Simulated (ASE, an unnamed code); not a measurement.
# Antifluorite-type Li2S, displaced supercell (96 atoms): geometry optimisation

Aim: bring antifluorite-type Li2S, displaced supercell (96 atoms) to a nearby minimum of the energy and see what moves.

Program: the unnamed code. Level of theory: Kohn-Sham DFT, LDA, PAW (set soft_2), plane waves. Results are calculated unless marked as measured.

## Step 1: The starting structure

The cell holds 96 atoms: 32 S and 64 Li. Cell: a = 11.420 Å, b = 11.420 Å, c = 11.420 Å, α = 90.0°, β = 90.0°, γ = 90.0°. It derives from Li2S (fluorite-type), repeated 2×2×2. Antifluorite-type Li2S (a = 5.71 Å), 2 x 2 x 2 conventional cells; every coordinate displaced by a Gaussian of 0.09 Å.

Before any run, some limits are plain. The Brillouin zone is sampled at Γ only, in a cell whose shortest periodic width is 11 Å.

## Step 2: Single point at the start

The forces at the start show how far the geometry lies from a minimum of this functional.

The input, input.yaml:

```yaml
crystal:
  lattice:
    - [11.42, 0.0, 0.0]
    - [0.0, 11.42, 0.0]
    - [0.0, 0.0, 11.42]
  atoms:
    - { symbol: S, position: [0.00168, 0.99977, 0.00693] }
    - { symbol: Li, position: [0.12517, 0.12603, 0.12442] }
    - { symbol: Li, position: [0.37773, 0.36316, 0.38227] }
    - { symbol: S, position: [0.98747, 0.24469, 0.26176] }
    - { symbol: Li, position: [0.13092, 0.37737, 0.36905] }
    - { symbol: Li, position: [0.3741, 0.14152, 0.12945] }
    - { symbol: S, position: [0.25682, 0.99772, 0.24252] }
    - { symbol: Li, position: [0.37597, 0.12775, 0.38474] }
    - { symbol: Li, position: [0.11525, 0.37254, 0.12565] }
    - { symbol: S, position: [0.24393, 0.24363, 0.9864] }
    - { symbol: Li, position: [0.38754, 0.3897, 0.12106] }
    - { symbol: Li, position: [0.12268, 0.12128, 0.36976] }
    - { symbol: S, position: [0.99224, 0.00028, 0.48098] }
    - { symbol: Li, position: [0.13217, 0.12691, 0.61045] }
    - { symbol: Li, position: [0.36472, 0.36652, 0.87769] }
    - { symbol: S, position: [0.99525, 0.24137, 0.75379] }
    - { symbol: Li, position: [0.11847, 0.37082, 0.87204] }
    - { symbol: Li, position: [0.37354, 0.11804, 0.62598] }
    - { symbol: S, position: [0.26265, 0.0101, 0.74362] }
    - { symbol: Li, position: [0.3803, 0.11371, 0.87504] }
    - { symbol: Li, position: [0.12447, 0.37721, 0.62686] }
    - { symbol: S, position: [0.26686, 0.24414, 0.5032] }
    - { symbol: Li, position: [0.36938, 0.38284, 0.63141] }
    - { symbol: Li, position: [0.12478, 0.13076, 0.87555] }
    - { symbol: S, position: [0.99886, 0.48534, 0.999] }
    - { symbol: Li, position: [0.11824, 0.62633, 0.12548] }
    - { symbol: Li, position: [0.35475, 0.89046, 0.37667] }
    - { symbol: S, position: [0.99921, 0.75121, 0.23684] }
    - { symbol: Li, position: [0.11766, 0.87891, 0.37608] }
    - { symbol: Li, position: [0.3728, 0.63676, 0.12148] }
    - { symbol: S, position: [0.25306, 0.50375, 0.24795] }
    - { symbol: Li, position: [0.3723, 0.63623, 0.38083] }
    - { symbol: Li, position: [0.11858, 0.88356, 0.12721] }
    - { symbol: S, position: [0.24748, 0.76366, 0.01108] }
    - { symbol: Li, position: [0.37565, 0.87046, 0.12731] }
    - { symbol: Li, position: [0.12539, 0.62702, 0.37775] }
    - { symbol: S, position: [0.01297, 0.50665, 0.49141] }
    - { symbol: Li, position: [0.11714, 0.62265, 0.61078] }
    - { symbol: Li, position: [0.36854, 0.88062, 0.88035] }
    - { symbol: S, position: [0.00389, 0.75138, 0.74607] }
    - { symbol: Li, position: [0.12904, 0.87982, 0.89338] }
    - { symbol: Li, position: [0.38509, 0.63474, 0.6362] }
    - { symbol: S, position: [0.24359, 0.50009, 0.76616] }
    - { symbol: Li, position: [0.38303, 0.62428, 0.87668] }
    - { symbol: Li, position: [0.13343, 0.86849, 0.63604] }
    - { symbol: S, position: [0.25337, 0.7523, 0.50373] }
    - { symbol: Li, position: [0.36545, 0.88741, 0.62359] }
    - { symbol: Li, position: [0.11597, 0.63442, 0.86838] }
    - { symbol: S, position: [0.48721, 0.00654, 0.00486] }
    - { symbol: Li, position: [0.62682, 0.12445, 0.1352] }
    - { symbol: Li, position: [0.87575, 0.37714, 0.36572] }
    - { symbol: S, position: [0.49879, 0.24459, 0.25477] }
    - { symbol: Li, position: [0.629, 0.37075, 0.37437] }
    - { symbol: Li, position: [0.85454, 0.13369, 0.12449] }
    - { symbol: S, position: [0.75222, 0.00335, 0.24458] }
    - { symbol: Li, position: [0.87497, 0.12074, 0.37555] }
    - { symbol: Li, position: [0.62486, 0.37314, 0.12051] }
    - { symbol: S, position: [0.76288, 0.24627, 0.00243] }
    - { symbol: Li, position: [0.86715, 0.36285, 0.11352] }
    - { symbol: Li, position: [0.62636, 0.12495, 0.37982] }
    - { symbol: S, position: [0.51351, 0.01616, 0.49083] }
    - { symbol: Li, position: [0.62192, 0.12975, 0.61947] }
    - { symbol: Li, position: [0.86862, 0.37096, 0.88542] }
    - { symbol: S, position: [0.50093, 0.2509, 0.72743] }
    - { symbol: Li, position: [0.61978, 0.38073, 0.86502] }
    - { symbol: Li, position: [0.87469, 0.12778, 0.6353] }
    - { symbol: S, position: [0.74459, 0.99166, 0.7414] }
    - { symbol: Li, position: [0.87111, 0.11114, 0.86637] }
    - { symbol: Li, position: [0.63123, 0.37974, 0.63134] }
    - { symbol: S, position: [0.74313, 0.24618, 0.49836] }
    - { symbol: Li, position: [0.87935, 0.36683, 0.63184] }
    - { symbol: Li, position: [0.61833, 0.12027, 0.85924] }
    - { symbol: S, position: [0.50032, 0.49259, 0.98202] }
    - { symbol: Li, position: [0.62883, 0.63561, 0.11943] }
    - { symbol: Li, position: [0.88033, 0.87174, 0.3768] }
    - { symbol: S, position: [0.51927, 0.75759, 0.2497] }
    - { symbol: Li, position: [0.6336, 0.87476, 0.37114] }
    - { symbol: Li, position: [0.88261, 0.62747, 0.13339] }
    [... 12 atom lines left out ...]
    - { symbol: S, position: [0.74526, 0.50294, 0.74538] }
    - { symbol: Li, position: [0.87589, 0.63965, 0.86919] }
    - { symbol: Li, position: [0.6186, 0.85914, 0.60604] }
    - { symbol: S, position: [0.74291, 0.75603, 0.49661] }
    - { symbol: Li, position: [0.86863, 0.87377, 0.62179] }
    - { symbol: Li, position: [0.62759, 0.63225, 0.8645] }
kpoints:
  mp_grid: { grid: [1, 1, 1] }
hamiltonian:
  xc: lda
scf:
  occupations: { method: gaussian, width: 0.025 }
output:
  forces: true
  stress: true
  populations: true
  dos:
    method: { smearing: { sigma: 0.15 } }
    de: 0.1
    projected: { site_lists: { Li: [Li], S: [S] } }
  eigenvalues: true
```

Launch:

```sh
$ dft run input.yaml --threads 4 --pin off --max-ram 8192MiB --backend cpu --events-out ev --progress --plain --runs-dir out
```

Numbers of over 12 decimals in the logs are rounded to 6 here.

What it wrote:

```text
Engine: dft, x86_64-unknown-linux-gnu
Pseudopotentials: kind: paw
Pseudopotential: S, paw, valence charge 6, recommended cutoff 420 eV (normal), S.paw
Pseudopotential: Li, paw, valence charge 3, recommended cutoff 420 eV (normal), Li.paw
Functional definition: SPW92
  exchange = slater_x
  correlation = pw_c
Crystal: 96 atoms, lattice volume = 1489.355 Å³
Basis set: ecut = 420 eV, 29039 PW (Γ)
Bands: 288, of which v1, the nominal top of the filled ones, is band 192 counted from 1 (191 counted from 0)
Symmetry: 1 space group operations
Space group: P1 (ITA 1), of the structure as read, at distance tolerance 1.1e-4 Å
k-points: 1
Non-local potential: S, projectors of the file, l = 0: 2, l = 1: 2, l = 2: 2
Non-local potential: Li, projectors of the file, l = 0: 3, l = 1: 2, l = 2: 1
PAW form: soft (Blöchl's): semilocal exchange-correlation on the pseudo side does not see the compensation charge
PAW frozen core: S, regenerated for the run's functional, and the local potential with it (the file was generated under x = pbe(κ = 0.804, μ = 0.219515), c = pbe(β = 0.066725))
PAW one-centre angular grid: S, 110 points (default); XC on 64 Gauss nodes
PAW one-centre angular grid: Li, 110 points (default); XC on 64 Gauss nodes
Initial density: superposition of atomic densities (neutral atoms: chi_scale 0, normalization atom), corrected by the library's trained network
Initial wavefunctions: pseudopotential atomic-orbital guess
Functional: x = slater, c = lda
SCF iter   1: F=—  HF=-40860.776247 eV  |F-HF|=—  |Δ(HF+E_count)|=         —  Δρ=5.81e-3  dr2=2.78e-1  ethr=1.77e-3  ⟨swp⟩=6.0  Hψ=1220  notcnv=0  defer=81
preconditioner: auto → Resta (q_TF=auto, 2.177 Å⁻¹)  ε∞=3.3  [insulator: Δε(μ)=2.955 eV  Ē_g=10.077 eV  σ=0.025 eV  W_gap=1.00  n_scr=250 (ndim 8)  ℏωp=15.4 eV  f_vac=0.002  D(μ)=0.00/eV (n_scr^D=0)  ε∞_Penn≈3.3]
SCF iter   2: F=—  HF=-40860.464110 eV  |F-HF|=—  |Δ(HF+E_count)|=   3.12e-1  Δρ=2.86e-3  dr2=7.35e-2  ethr=7.24e-5  ⟨swp⟩=2.0  Hψ=528  notcnv=0  defer=92
SCF iter   3: F=—  HF=-40860.399098 eV  |F-HF|=—  |Δ(HF+E_count)|=   6.50e-2  Δρ=4.26e-4  dr2=2.47e-3  ethr=1.91e-5  ⟨swp⟩=2.0  Hψ=392  notcnv=0  defer=92
SCF iter   4: F=—  HF=-40860.398792 eV  |F-HF|=—  |Δ(HF+E_count)|=   3.06e-4  Δρ=5.89e-5  dr2=7.86e-5  ethr=6.42e-7  ⟨swp⟩=3.0  Hψ=324  notcnv=0  defer=92
SCF iter   5: F=—  HF=-40860.398808 eV  |F-HF|=—  |Δ(HF+E_count)|=   1.57e-5  Δρ=1.84e-5  dr2=5.49e-6  ethr=2.05e-8  ⟨swp⟩=2.0  Hψ=303  notcnv=0  defer=92
SCF iter   6: F=—  HF=-40860.398811 eV  |F-HF|=—  |Δ(HF+E_count)|=   2.97e-6  Δρ=4.70e-6  dr2=5.61e-7  ethr=1.43e-9  ⟨swp⟩=2.0  Hψ=300  notcnv=0  defer=92
SCF iter   7: F=-40860.398811 eV  HF=-40860.398811 eV  |F-HF|=1.81e-8  |Δ(HF+E_count)|=   2.05e-7  Δρ=1.33e-6  dr2=5.10e-8  ethr=2.60e-11  ⟨swp⟩=17.0  Hψ=1915  notcnv=0
SCF 1 converged in 7 iterations: F = -40860.398811 eV  dr2 = 5.10e-8
  greatest PAW one-centre occupation: 1.000 electrons in one spin orbital (limit 2), on the Li atom at site 17 (counted from 0), in its partial waves of l = 0
SCF converged after 7 iterations
Free energy (F): -40860.398811 eV
Harris-Foulkes:  -40860.398811 eV  (|F-HF|=1.81e-8)
Internal energy: -40860.398811 eV  (E = F + TS)
E sigma→0 (E₀):  -40860.398811 eV
Fermi energy:    3.710417 eV
--- Per-component energies (eV) ---
  E_band       = -5658.627070
  E_kinetic    = 4892.475606
  E_local      = -12001.819443  (includes V_loc(G=0)·N_el)
  E_nonlocal   = -1174.296002
  E_hartree    = 3643.472119
  E_xc         = -3802.244067
  E_vxc        = -3749.082978  (∫ρ·V_xc dr)
  E_paw        = -19390.312331  (= ΣΔE_a)
  E_vpaw       = -912.854846  (= ΣTr[D̂ρ^β])
  E_aug_tail   = 0.000953  (compensation charges beyond the density's cutoff)
  E_ewald      = -13032.577966
  E_core_change = 4.902321  (= ΣΔE_core)
  E_smearing   = -0.000000  (= −TS)
  E_closure    = -0.000000  (closes the sum)
  Σ components = -40860.398811   (vs F -40860.398811, Δ=0.00e0)
--- Forces (eV/Å), atoms counted from 1 ---
  atom   1  S     -0.29352626     0.18327150    -0.42804479
  atom   2  Li    -0.11775378    -0.01164252    -0.01468272
  atom   3  Li     0.17257289     0.46816746    -0.20013214
  atom   4  S      0.90134382     0.25359845    -0.68404183
  atom   5  Li    -0.03909910    -0.17162217     0.04163132
  atom   6  Li    -0.12296058    -0.34814079    -0.18648991
  atom   7  S     -0.60811755     0.45381252     0.41344788
  atom   8  Li     0.22847366    -0.20539703    -0.44992141
  atom   9  Li     0.20305873    -0.06078048    -0.01087281
  atom  10  S      0.28911297     0.26382384     0.83665607
  atom  11  Li    -0.35501896    -0.23193839     0.20265598
  atom  12  Li     0.07821036     0.08663131    -0.10121807
  atom  13  S      0.58686364    -0.09498745     1.17000400
  atom  14  Li    -0.19349891    -0.12711984     0.24512096
[...]
atom  95  Li     0.14507726     0.03149563    -0.00970760
  atom  96  Li     0.10077765    -0.26776796     0.34669358
  max |Σ_I F_I| component: 4.81e-5 eV/Å
--- Stress (GPa, compression-positive) ---
       -2.046936       0.024290       0.067668
        0.024290      -1.948403      -0.115139
        0.067668      -0.115139      -2.052281
  P = ⅓ Tr σ = -2.0159 GPa (-20.159 kbar)
--- Band table (eV) ---
  k-point 0: bands = ["-41.5762", "-41.5190", "-41.5097", "-41.4959", [... 272 levels ...], "9.9635", "9.9927", "10.0179", "10.0485", "10.0537", "10.0645", "10.0687", "10.1018", "10.1332", "10.1394", "10.1571", "10.1793"]
--- Löwdin populations: 96 sites ---
  site symbol       q [e]
     0      S      7.1220
     1     Li      2.3583
     2     Li      2.3573
[...]
95     Li      2.3589
  spilling = 0.013181 (of n_electrons = 384.000000)
```

Elapsed: 8.2 s, on 4 threads of Intel Xeon Platinum 8488C (Sapphire Rapids), shared host; peak memory 1.5 GiB.

Numbers from this run:

```
free energy                                      : -40860.3988 eV
free energy per atom                             : -425.6292 eV/atom
SCF cycles                                       : 7
pressure                                         : -2.016 GPa
r.m.s. force component                           : 0.3844 eV/Å
longest force                                    : 1.776 eV/Å
Fermi energy                                     : 3.71 eV
gap (highest filled to lowest empty level) : 3.005 eV
spilling of the projection                       : 0.01318
```

The r.m.s. force component of 0.38 eV/Å and the pressure of -2.0 GPa set the starting point.

Length of the force by element:

```
element  coordination  atoms  mean length of the force (eV/Å)  spread   least  most
     Li           all     64                            0.431   0.216   0.105  1.17
      S           all     32                            0.842   0.396  0.0289  1.78
```

## Step 3: Cell and atoms relaxed

The cell is relaxed with the atoms, since the starting lattice needn't suit this functional.

input.yaml, the sections that differ from step 2:

```yaml
output:
  forces: true
relax:
  f_tol: 0.05
  max_steps: 200
  cell: {}
# crystal, kpoints, hamiltonian, scf: as in step 2
```

What it wrote:

```text
[...]
Crystal: 96 atoms, lattice volume = 1489.355 Å³
Basis set: ecut = 420 eV, 29039 PW (Γ)
Bands: 288, of which v1, the nominal top of the filled ones, is band 192 counted from 1 (191 counted from 0)
Symmetry: 1 space group operations
[...]
k-points: 1
[...]
SCF iter   1: F=—  HF=-40860.776247 eV  |F-HF|=—  |Δ(HF+E_count)|=         —  Δρ=5.81e-3  dr2=2.78e-1  ethr=1.77e-3  ⟨swp⟩=6.0  Hψ=1220  notcnv=0  defer=81
[...]
SCF iter   7: F=-40860.398811 eV  HF=-40860.398811 eV  |F-HF|=1.81e-8  |Δ(HF+E_count)|=   2.05e-7  Δρ=1.33e-6  dr2=5.10e-8  ethr=2.60e-11  ⟨swp⟩=4.0  Hψ=637  notcnv=0
SCF 1 converged in 7 iterations: F = -40860.398811 eV  dr2 = 5.10e-8
[...]
relax step   1: F+E_penalty+E_count = -40860.39881076 eV  Δ(F+E_penalty+E_count) = +0.000e0 eV  max|allowed force component| = 1.485e0 eV/Å  Δτ_max = 0.0000 Å  P = -2.016 GPa  Ω = 1489.355 Å³  (7 SCF iters, dr2 threshold 1.00e-7 eV, accepted)
[...]
relax step   2: F+E_penalty+E_count = -40864.62903426 eV  Δ(F+E_penalty+E_count) = -4.230e0 eV  max|allowed force component| = 7.481e-1 eV/Å  Δτ_max = 0.1948 Å  P = -0.197 GPa  Ω = 1396.153 Å³  energy of the carried Pulay correction = +3.999e-3 eV  (6 SCF iters, dr2 threshold 9.60e-6 eV, accepted)
[...]
relax step   3: F+E_penalty+E_count = -40865.41884447 eV  Δ(F+E_penalty+E_count) = -7.898e-1 eV  max|allowed force component| = 1.990e-2 eV/Å  Δτ_max = 0.1351 Å  P = -0.058 GPa  Ω = 1384.660 Å³  energy of the carried Pulay correction = +4.510e-3 eV  (5 SCF iters, dr2 threshold 9.60e-6 eV, accepted)
[...]
relax step   4: F+E_penalty+E_count = -40865.42097566 eV  Δ(F+E_penalty+E_count) = -2.131e-3 eV  max|allowed force component| = 7.622e-4 eV/Å  Δτ_max = 0.0085 Å  P = -0.001 GPa  Ω = 1382.921 Å³  energy of the carried Pulay correction = +4.588e-3 eV  (6 SCF iters, dr2 threshold 1.62e-8 eV, accepted)
[...]
relax step   5: F+E_penalty+E_count = -40865.41649930 eV  Δ(F+E_penalty+E_count) = +4.476e-3 eV  max|allowed force component| = 7.612e-4 eV/Å  Δτ_max = 0.0000 Å  P = +0.001 GPa  Ω = 1382.921 Å³  stress off target by 1.09e-3 GPa  SCF on the basis re-selected at this cell (its energy is not comparable with the rows above)  (4 SCF iters)
basis re-selected at this cell: Δ(F+E_penalty+E_count) = +4.476e-3 eV, ΔP = +0.001 GPa vs the last step (what re-selecting the basis moved, of the pressure what is left beyond the Pulay correction that the steps carried, after the strain that the cell walked since its last selection, [...]
SCF converged after 4 iterations
Free energy (F): -40865.416499 eV
[...]
Internal energy: -40865.416499 eV  (E = F + TS)
E sigma→0 (E₀):  -40865.416499 eV
Fermi energy:    4.200549 eV
[...]
--- Forces (eV/Å), atoms counted from 1 ---
  atom   1  S      0.00030510    -0.00000594    -0.00002410
  atom   2  Li     0.00005314     0.00006247     0.00018880
  atom   3  Li    -0.00020381    -0.00026526    -0.00045838
  atom   4  S     -0.00008291     0.00016601    -0.00004212
  atom   5  Li    -0.00041396    -0.00002549     0.00034870
  atom   6  Li     0.00015134    -0.00048197    -0.00028137
  atom   7  S     -0.00005419    -0.00014985    -0.00015095
  atom   8  Li     0.00025824    -0.00014195    -0.00025263
  atom   9  Li     0.00014083    -0.00033857    -0.00000124
  atom  10  S      0.00022347    -0.00024102     0.00007548
  atom  11  Li    -0.00013811    -0.00076123    -0.00008411
  atom  12  Li    -0.00010707     0.00045815     0.00003573
  atom  13  S      0.00016075     0.00023966    -0.00001252
  atom  14  Li    -0.00034355     0.00020373     0.00059627
[...]
atom  95  Li     0.00014642     0.00027868     0.00005621
  atom  96  Li    -0.00017993     0.00015862     0.00007690
  max |Σ_I F_I| component: 1.04e-7 eV/Å
--- Stress (GPa, compression-positive) ---
        0.000501       0.000375       0.000451
        0.000375       0.000364      -0.000153
        0.000451      -0.000153       0.000701
  P = ⅓ Tr σ = 0.0005 GPa (0.005 kbar)
--- Relaxed structure (4 steps of the walk, 4 accepted, 1 SCFs on fresh bases) ---
  F+E_penalty+E_count = -40865.41649930 eV   max|allowed force component| = 7.612e-4 eV/Å   (the final SCF, on the basis selected at the relaxed cell)
  cell:  # Å, volume = 1382.9214 Å³
    - [11.141217, -5.614649416620619e-5, -6.968703357414685e-5]
    - [-5.614649416620619e-5, 11.141238, 1.8753784375600212e-5]
    - [-6.968703357414685e-5, 1.8753784375600212e-5, 11.141185]
  atoms:
    - { symbol: S, position: [-0.000706162, 1.000724, -0.000933044] }
    - { symbol: Li, position: [0.124300, 0.125735, 0.124055] }
    - { symbol: Li, position: [0.374331, 0.375767, 0.374098] }
    - { symbol: S, position: [0.999316, 0.250717, 0.249057] }
[...]
- { symbol: Li, position: [0.624319, 0.625722, 0.874061] }
```

Run time: 28 s. Hardware: 4 threads; peak memory 1.5 GiB; 1.7 min of CPU time.

Relaxation path:

```
step  energy less that of the first step (eV)  largest force component (eV/Å)  pressure (GPa)  volume (Å³)
   1                                   0.0000                          1.4850           -2.02      1489.36
   2                                  -4.2302                          0.7481           -0.20      1396.15
   3                                  -5.0200                          0.0199           -0.06      1384.66
   4                                  -5.0222                          0.0008            0.00      1382.92
  5*                                  -5.0177                          0.0008            0.00      1382.92
```

Relaxation steps marked * repeat the geometry before them on a plane-wave basis chosen anew for their cell, so energy and pressure can jump there.

| cell as run | before | after | change |
| --- | --- | --- | --- |
| a (Å) | 11.420 | 11.141 | -2.4 % |
| b (Å) | 11.420 | 11.141 | -2.4 % |
| c (Å) | 11.420 | 11.141 | -2.4 % |
| volume (Å³/atom) | 15.51 | 14.41 | -7.1 % |

The atoms that moved most (Å, as changes of fractional coordinates times the final cell):

```
atom      dx      dy      dz  length
Li93   0.064   0.184   0.200   0.280
Li27   0.218  -0.164  -0.029   0.274
 S61  -0.158  -0.172   0.092   0.251
 S64  -0.018  -0.002   0.241   0.242
Li54   0.220  -0.089  -0.005   0.237
 S76  -0.222  -0.076  -0.007   0.235
Li41  -0.053  -0.045  -0.215   0.226
 S79  -0.099   0.198   0.025   0.223
```

The relaxation changed the energy by -52.3 meV/atom, and atoms moved by 0.15 Å r.m.s., 0.28 Å at most.

(Continued in part 2 of 2.)

[Logs are printed without paths, hosts, clocks, repeated set-up lines and the standing remarks that a program may print on its own settings, such as how far it seeks lower states.]

[Hosts, paths, dates, database ids (printed as entryN), source tags and the programs' standing remarks are cut or masked in the printed files.]
